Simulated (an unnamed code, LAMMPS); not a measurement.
# Glassy 67P2O5-33MgO (mol %) (80 atoms): a short ab initio trajectory, part 3 of 3

Aim: follow glassy 67P2O5-33MgO (mol %) (80 atoms) for a short time with forces from DFT, then look at structure and electrons in the last frame.

unnamed code; Kohn-Sham DFT, PBE, PAW (set soft_2), plane waves.

The cell: 20 P, 5 Mg and 55 O. The quench rate of 25 K/ps is orders of magnitude faster than experiment. The network of bonds at the start is that of the classical potential that made the cell. The Brillouin zone is sampled at Γ only, in a cell whose shortest periodic width is 10 Å.

So far, density (g/cm³): step 4 (local order late in the run) 2.93.

**5. Single point at the last frame (continued)**

States in the cell by windows of 1 eV, zero at the Fermi level; the larger projections on atomic orbitals stand beside the total:

| from (eV) | to (eV) | total | O p | P p | O s |
| --- | --- | --- | --- | --- | --- |
| -14 | -13 | 6.5 | 3.7 | 0.8 | 0.8 |
| -13 | -12 | 6.8 | 4.1 | 1.0 | 0.7 |
| -12 | -11 | 11.0 | 7.0 | 2.2 | 0.8 |
| -11 | -10 | 10.7 | 7.0 | 2.4 | 0.6 |
| -10 | -9 | 11.4 | 7.7 | 2.7 | 0.4 |
| -9 | -8 | 9.4 | 6.5 | 1.2 | 1.0 |
| -8 | -7 | 24.2 | 17.9 | 2.5 | 2.4 |
| -7 | -6 | 37.2 | 29.4 | 3.1 | 3.1 |
| -6 | -5 | 37.4 | 32.2 | 2.1 | 1.8 |
| -5 | -4 | 46.3 | 41.3 | 1.9 | 1.7 |
| -4 | -3 | 42.8 | 39.1 | 1.4 | 1.1 |
| -3 | -2 | 44.9 | 42.1 | 1.2 | 0.6 |
| -2 | -1 | 27.2 | 25.6 | 0.7 | 0.2 |
| -1 | 0 | 9.3 | 8.8 | 0.2 | 0.1 |
| 0 | 1 | 1.1 | 1.0 | 0.0 | 0.0 |
| 1 | 2 | 0.0 | 0.0 | 0.0 | 0.0 |
| 2 | 3 | 2.0 | 0.3 | 0.1 | 0.5 |
| 3 | 4 | 7.0 | 1.4 | 1.6 | 1.0 |
| 4 | 5 | 12.2 | 2.3 | 3.6 | 1.6 |

With fixed occupations the program's Fermi level is the highest filled level; weight inside the gap is the broadening of levels at its edges.

Between -26 and -14 eV lie 114 more states.

The stored curve holds about 440 of the 480 electrons; the rest, give or take the few that broadening carries across the Fermi level, lie in deeper levels below its range.

The levels nearest the highest filled one (over half full), pooled over k-points and spins:

| level less the highest filled one (eV) | occupation |
| --- | --- |
| -1.04 | 2 |
| -0.984 | 2 |
| -0.835 | 2 |
| -0.630 | 2 |
| -0.527 | 2 |
| 0 | 2 |
| 2.63 | 0 |
| 3.46 | 0 |
| 3.56 | 0 |
| 3.83 | 0 |
| 3.98 | 0 |
| 4.30 | 0 |

Valence density in the bc plane at fractional x = 0.019, with atoms of P and Mg and O within 0.2 Å of it. It is the smooth field of the valence electrons, not physical close to the nuclei.

Values in e/Å³, 13 rows by 16 columns, each cell a mean:
```
 1  1  2  3  1  1  2  5  3  1 15  8  0  0  0  1
 1  0  1  2  1  1  1  1  0  0  1  1  0  0  0  1
 2  0  0  0  1  4  2  0  0  0  0  0  0  0  1  4
 0  0  0  0  1  4  2  0  0  0  0  0  0  0  0  1
 1  1  0  0  0  1  1  0  1  0  0  0  2  3  1  0
 2  6  2  0  0  2  1  0  0  0  0  0  3  4  1  0
 1  1  0  0  1  3  2  0  0  0  0  0  0  0  0  0
 0  0  0  0  0  0  0  0  0  0  0  0  0  0  0  0
 0  0  0  0  0  0  0  1  1  0  0  0  0  0  0  0
 0  0  0  0  0  0  2  5  2  0  1  1  0  0  3  2
 0  0  0  0  0  0  1  2  1  0  1  3  1  0  1  1
 3  0  0  0  0  0  0  0  0  0  1  2  1  0  0  3
 3  1  0  0  0  0  1  2  1  0  1  1  0  0  0  4
```
Columns run along b (9.7 Å), rows up along c (9.7 Å). Atoms in or near the plane, at fractional coordinates: P at (0.44, 0.63), P at (0.59, 0.28), Mg at (0.67, 0.95), O at (0.45, 0.25), O at (0.08, 0.57), O at (0.99, 0.06), O at (0.81, 0.59), O at (0.34, 0.76), O at (0.47, 0.97).

Electrostatic potential energy in the bc plane at fractional x = 0.019, with atoms of P and Mg and O within 0.2 Å of it. With pseudopotentials it is smooth inside the atoms' cores, unlike the true potential.

Ten even steps from '0' (-48 eV) to '9' (12 eV), each cell a mean:
```
435764564343014840016899987
313641252024336850026899987
546764564247889875468899987
578899887678999988889999964
489999984358999999999999842
699999972027899999999999964
899999984236678999999999988
899999998641137999999989877
776899999710006899998436755
621389998730016899996214766
720389996444368999998436888
965799984237889999999999999
999998885469999999999999999
999988888899999999999999999
999988888999998878899999999
899988889999986324789998888
899999999996453001589987546
789999999972012000589986204
889999999983235213678986325
899999999998788777335988777
799999999999999998436999887
269999999999999999878999951
058999999999999988888999840
367898887786347874357899973
```
Columns run along b (9.7 Å; values clipped at the 3rd and 97th percentile), rows up along c (9.7 Å). Atoms in or near the plane, at fractional coordinates: P at (0.44, 0.63), P at (0.59, 0.28), Mg at (0.67, 0.95), O at (0.45, 0.25), O at (0.08, 0.57), O at (0.99, 0.06), O at (0.81, 0.59), O at (0.34, 0.76), O at (0.47, 0.97).

Mean Löwdin charges: Mg +1.64, O -0.80, P +2.18 e (they miss 1.7 % of the electrons, so they add up to more than the cell's charge).

Local excerpt of 14 atoms (numbers count through the whole input) about O38, which has 4 bonded neighbours where the commonest count for O is 2; x, y, z are measured from there.

| atom | x | y | z | distance (Å) | bonds | Löwdin charge (e) | Fx | Fy | Fz (eV/Å) |
| --- | --- | --- | --- | --- | --- | --- | --- | --- | --- |
| O38 | 0.00 | 0.00 | 0.00 | 0.00 | 4 | -0.92 | 1.50 | -1.37 | 0.74 |
| P13 | -0.89 | 0.62 | -1.02 | 1.49 | 4 | 2.19 | -2.13 | 1.62 | -1.24 |
| Mg23 | 0.63 | -2.11 | -0.46 | 2.25 | 5 | 1.64 | 0.36 | 0.19 | -0.21 |
| Mg21 | 2.02 | 0.80 | 1.00 | 2.39 | 6 | 1.63 | 0.44 | 0.15 | 0.92 |
| O31 | -1.87 | 1.51 | -0.09 | 2.41 | 2 | -0.73 | 2.00 | -0.84 | -0.72 |
| O80 | -0.16 | 1.39 | -2.11 | 2.53 | 2 | -0.72 | -0.27 | -0.59 | 1.24 |
| Mg25 | -0.68 | 0.48 | 2.40 | 2.54 | 5 | 1.64 | 0.75 | -1.34 | -0.42 |
| O28 | -2.06 | -0.32 | -1.59 | 2.62 | 2 | -0.73 | 1.19 | -0.02 | 0.31 |
| O61 | 2.67 | -1.06 | 0.31 | 2.89 | 3 | -0.89 | -0.54 | -0.89 | -0.60 |
| O72 | 0.69 | 1.95 | 2.03 | 2.90 | 3 | -0.94 | 0.00 | 1.22 | 0.01 |
| O70 | -0.52 | -2.70 | 0.92 | 2.90 | 2 | -0.94 | 0.58 | -0.36 | -0.42 |
| O42 | 1.09 | -0.58 | 2.64 | 2.92 | 3 | -1.01 | -0.96 | -0.59 | -0.22 |
| O47 | 1.06 | -1.51 | -2.29 | 2.94 | 2 | -0.95 | -1.23 | -1.06 | 1.09 |
| O52 | -2.20 | -0.74 | 1.82 | 2.95 | 2 | -0.86 | -0.15 | 0.37 | 0.09 |

The column of bonds counts only the pairs O-P within 2.11 Å, O-Mg within 2.58 Å; other neighbours, such as metal atoms beside each other in a compound, aren't counted, and periodic images can show an atom twice.

**6. What came out**

```json
{"mean temperature, second half": "438.3 K", "temperature swing, second half": "30.46 K", "mean pressure, second half": "4.437 GPa", "free energy per atom": "-699.5329 eV/atom", "pressure": "3.854 GPa", "r.m.s. force component": "1.066 eV/Å", "gap (highest filled to lowest empty level)": "2.626 eV", "wall time of the 2 DFT runs": "12 min"}
```

In words: Over the second half of 347 fs the temperature averages 438 K with swings of 30 K r.m.s. The count of bonds goes from 106 in the first frame to 108 in the last, by one set of cutoffs: 2 pairs passed out of them and 4 came within. The run spans 0.35 ps, too short for its means to be equilibrium values. Counting bonds as in the table, 60 % of Mg atoms have 5, 76 % of O atoms have 2 and 85 % of P atoms have 4 bonded neighbours. 51 % of the oxygens bridge two formers (P) and 49 % are non-bridging. Between filled and empty levels lie 2.63 eV (at Γ alone); a semilocal functional tends to put such gaps too low. In a disordered cell it changes from sample to sample, and tail or defect levels can set it.

What to keep in mind: The starting topology of bonds comes from the classical model; in DFT 2 of its 106 bonded pairs passed out of the cutoffs and 4 came within them. The stress is far from hydrostatic: its diagonal is 1.5, 6.2, 3.9 GPa, compression counted positive. The pressure of 3.9 GPa is that of one thermal frame at a volume set beforehand, without the kinetic term.

Measured cost of this study's runs, whether or not they are used above (MgP4O11, 80 atoms), on shared hosts:

| program | run | level | k-mesh | cutoff | hardware | wall time |
| --- | --- | --- | --- | --- | --- | --- |
| unnamed code | dynamics of 347 steps | PBE | 1×1×1 | 420 eV | 4 threads of AMD EPYC 9R45 (Zen 5) | 12 min |
| unnamed code | SCF and DOS | PBE | 1×1×1 | 420 eV | 4 threads of AMD EPYC 9R45 (Zen 5) | 5 s |

[Logs are printed without paths, hosts, clocks, repeated set-up lines and the standing remarks that a program may print on its own settings, such as how far it seeks lower states.]

[Hosts, paths, dates, database ids (printed as entryN), source tags and the programs' standing remarks are cut or masked in the printed files.]
